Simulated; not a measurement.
```
! title: NaMg4As3, from a guessed structure to a relaxed one
! method: DFT, PBE, plane-wave PAW, files of the set soft_1, scalar-relativistic, no spin, cell and ions relaxed at zero pressure; PAW set soft_1 (and 1 further level or step)
! program: unnamed code
! settings of one run: cutoff 420 eV, 7×7×7 k-mesh, Fermi-Dirac occupations, smearing width 0.05 eV, PAW set soft 1
! cost: 2 runs, 65 s in all on 4 threads of Arm Neoverse V1, shared host (the runs of this entry)
! space group, relaxed: R-3m
! conventional cell: a = 4.415, b = 4.415, c = 33.687 Å; α = 90.0°, β = 90.0°, γ = 120.0°
! volume per atom: 23.70 Å³ (guess 25.04)
CELL_PARAMETERS angstrom
2.20771 1.27462 11.22910
-2.20771 1.27462 11.22910
0.00000 -2.54924 11.22910
ATOMIC_POSITIONS crystal
As 0.00000 0.00000 0.00000
As 0.77664 0.77664 0.77664
As 0.22336 0.22336 0.22336
Mg 0.69997 0.69997 0.69997
Mg 0.30003 0.30003 0.30003
Mg 0.90588 0.90588 0.90588
Mg 0.09412 0.09412 0.09412
Na 0.50000 0.50000 0.50000
```

[Logs are printed without paths, hosts, clocks, repeated set-up lines and the standing remarks that a program may print on its own settings, such as how far it seeks lower states.]

[Hosts, paths, dates, database ids (printed as entryN), source tags and the programs' standing remarks are cut or masked in the printed files.]
